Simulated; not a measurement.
# The puckered GeSe bilayer (AB) under a gate, part 2 of 2

Wanted: Fermi level and gate voltage of the puckered GeSe bilayer (AB) as it is charged.

Plane-wave DFT, PBE-D3(BJ), built-in PAW (the session's first sound run).

So far. Step 10 (Gated layer, added electrons -6×10¹³ per cm²): Against the uncharged case this takes -4.90 V.

### Step 11. Gated layer, added electrons -10×10¹³ per cm²

Contents of input.yaml:

```yaml
crystal:
  lattice:
    - [4.3158741564, 0.0, 0.0]
    - [0.0, 3.9295510245, 0.0]
    - [0.0, 0.0, 46.2712786446]
  atoms:
    - { symbol: Ge, position: [0.0459451739, 0.0, 0.4127830602] }
    - { symbol: Se, position: [0.4524343135, 0.5, 0.4131501249] }
    - { symbol: Se, position: [0.9536181753, 0.0, 0.4668939083] }
    - { symbol: Ge, position: [0.5480023373, 0.5, 0.467751519] }
    - { symbol: Ge, position: [0.0480023373, 0.5, 0.532248481] }
    - { symbol: Se, position: [0.4536181753, 0.0, 0.5331060917] }
    - { symbol: Se, position: [0.9524343135, 0.5, 0.5868498751] }
    - { symbol: Ge, position: [0.5459451739, 0.0, 0.5872169398] }
  periodic: [true, true, false]
  symmetry: { detect: true }
total_charge: 0.169594
kpoints:
  mp_grid: { grid: [34, 36, 1] }
  band_path:
    path:
      - [0, 0, 0]
      - [0.5, 0, 0]
      - [0.5, 0.5, 0]
      - [0, 0, 0]
      - [0, 0.5, 0]
      - [0.5, 0.5, 0]
    npoints: 16
hamiltonian:
  xc: pbe
  dispersion: d3bj
scf:
  occupations: { method: fermi_dirac, width: 0.02585 }
  convergence: { dr2_threshold: 1.0e-10 }
output:
  forces: true
  eigenvalues: true
  dos: { projected: true, e_range: [-3, 3], de: 0.01 }
  write_potential: true
  write_density: true
  volumetric_format: npy
  elf: true
external_charges:
  - { charge: 0, barrier: 10, axis: 3, height: 30.671, sigma: 0.25 }
  - { charge: -0.169594, axis: 3, height: 32.171, sigma: 0.5 }
```

Launch:

```console
dft run input.yaml --threads 8 --pin off --max-ram 16384MiB --backend cpu --events-out ev --progress --plain --runs-dir out
```

Run time: 6.5 min. Hardware: 8 threads of Intel Xeon at 2.60GHz (Ice Lake), shared host; peak memory 11 GiB; 52 min of CPU time.

Against the uncharged case this takes -7.79 V.

### Step 12. The series together

This step: plane-wave DFT, PBE-D3(BJ), built-in PAW; charging by gates.

The potential behind each gate is read from every run and counted from the uncharged case.

Voltage on the gate against the layer's Fermi level, from the uncharged case. Gate voltage against added electrons:

```tsv
added electrons (10¹³ per cm²)	gate voltage (V)
-10.00	-7.79
-6.00	-4.90
-3.00	-2.73
-1.00	-1.28
0.00	0
1.00	1.27
3.00	2.64
6.00	4.58
10.00	6.97
```

Charge step over voltage step between neighbouring densities. Total capacitance against added electrons:

```tsv
added electrons (10¹³ per cm²)	total capacitance (µF/cm²)
-8.00	2.22
-4.50	2.22
-2.00	2.21
-0.50	1.25
0.50	1.27
2.00	2.34
4.50	2.48
8.00	2.68
```

Work function of the face away from the gate. Work function of the far face against added electrons:

```tsv
added electrons (1e13 /cm²)	work function of the far face (eV)
-10.00	4.73
-6.00	4.69
-3.00	4.65
-1.00	4.61
0.00	4.04
1.00	3.48
3.00	3.50
6.00	3.58
10.00	3.71
```

By hand: 10¹³ electrons per cm² are 0.001 e/Å², which by Gauss's law end a field of 0.181 V/Å. At 10×10¹³ holes per cm² the field towards a gate is 1.810 V/Å, which over the 5 Å from the outer atoms would drop 9.05 V; the run needs 7.79 V.

### Step 13. Varying the input: hamiltonian.xc = "pbesol"

This step: plane-wave DFT, PBE-D3(BJ), built-in PAW, but for the change named below.

A run with a changed input: it repeats the earlier run at 1 × 10¹³ added electrons per cm² with hamiltonian.xc from pbe to pbesol.

input.yaml, the sections that differ from step 11:

```yaml
total_charge: -0.016959
kpoints:
  mp_grid: { grid: [34, 36, 1] }
hamiltonian:
  xc: pbesol
  dispersion: d3bj
output:
  forces: true
  eigenvalues: true
  write_potential: true
  write_density: true
  volumetric_format: npy
external_charges:
  - { charge: 0, barrier: 10, axis: 3, height: 30.671, sigma: 0.25 }
  - { charge: 0.016959, axis: 3, height: 32.171, sigma: 0.5 }
# crystal, scf: as in step 11
```

It took 5.3 min on 8 threads; peak memory 11 GiB.

This step gave:

* energy at zero smearing: -38714.3071 eV
* potential beyond the upper barrier and gate, less the barrier, from the Fermi level: 2.847 eV

Force by atom:

```tsv
atom	x (eV/Å)	y (eV/Å)	z (eV/Å)	size
Ge1	0.045	0.000	0.193	0.199
Se2	-0.042	0.000	0.169	0.174
Se3	-0.035	0.000	-0.041	0.054
Ge4	0.033	0.000	-0.067	0.075
Ge5	0.031	0.000	0.038	0.049
Se6	-0.026	0.000	0.072	0.077
Se7	-0.044	0.000	-0.149	0.155
Ge8	0.039	0.000	-0.228	0.231
```

```tsv
quantity	this run	earlier run	difference
potential beyond the upper barrier and gate, less the barrier, from the Fermi level (eV)	2.847	2.732	0.12
```

It moves by +0.115 eV.

### Step 14. Varying the input

This step: plane-wave DFT, PBE-D3(BJ), built-in PAW.

Another changed input: it repeats the earlier run at 1 × 10¹³ added electrons per cm² with kpoints.mp_grid.grid from [34, 36, 1] to [27, 29, 1] and scf.convergence.dr2_threshold from 1e-10 to 1e-05.

Edit input.yaml of step 13 so:

```diff
@@ -18,5 +18,5 @@
 kpoints:
-  mp_grid: { grid: [34, 36, 1] }
+  mp_grid: { grid: [27, 29, 1] }
 hamiltonian:
-  xc: pbesol
+  xc: pbe
   dispersion: d3bj
@@ -24,3 +24,3 @@
   occupations: { method: fermi_dirac, width: 0.02585 }
-  convergence: { dr2_threshold: 1.0e-10 }
+  convergence: { dr2_threshold: 1.0e-05 }
 output:
```

Run time: 3.5 min. Hardware: 8 threads; peak memory 7.5 GiB.

```tsv
quantity	this run	earlier run	difference
potential beyond the upper barrier and gate, less the barrier, from the Fermi level (eV)	2.732	2.732	0
```

Nothing in the table moves by 0.01 in its unit. The run took 9 SCF cycles against 13.

The change did no harm here.

### Step 15. Results

| Item | Value |
| --- | --- |
| gap with uncharged gates | 1.15 eV |
| gate voltage at 10×10¹³ holes per cm² | -7.79 V |
| gate voltage at 10×10¹³ electrons per cm² | +6.97 V |
| total capacitance near 8×10¹³ holes per cm² | 2.22 µF/cm² |

**Reading.** Putting 10×10¹³ holes per cm² on the layer takes -7.79 V on the gate; how far the Fermi level moves against the bands is taken for single layers without spin and with an even electron count alone. Between the first holes and the first electrons the voltage runs over 2.55 V: the drop across the plates for that charge, plus the way of the Fermi level through the region of the 1.15 eV gap. The zero of the voltage lies where the smearing puts the uncharged Fermi level. Plates 5 Å apart would give 1.77 µF/cm² in vacuum; the computed total runs from 1.3 to 2.68 µF/cm². A value over that of the plates means that the screening charge has its centre outside the outer atoms; a low density of states works the other way. Few carriers sample few k-points, so the slopes at the lowest densities depend on the mesh and on the temperature. The gates are charged sheets behind model barriers, not atoms. Spin-orbit coupling is left out.

[Logs are printed without paths, hosts, clocks, repeated set-up lines and the standing remarks that a program may print on its own settings, such as how far it seeks lower states.]

[Hosts, paths, dates, database ids (printed as entryN), source tags and the programs' standing remarks are cut or masked in the printed files.]

[Maps of the electrostatic potential energy from the program leave out the sawtooth potential of an applied field or a dipole correction, so their vacuum need not be flat; planar profiles and work functions include it.]
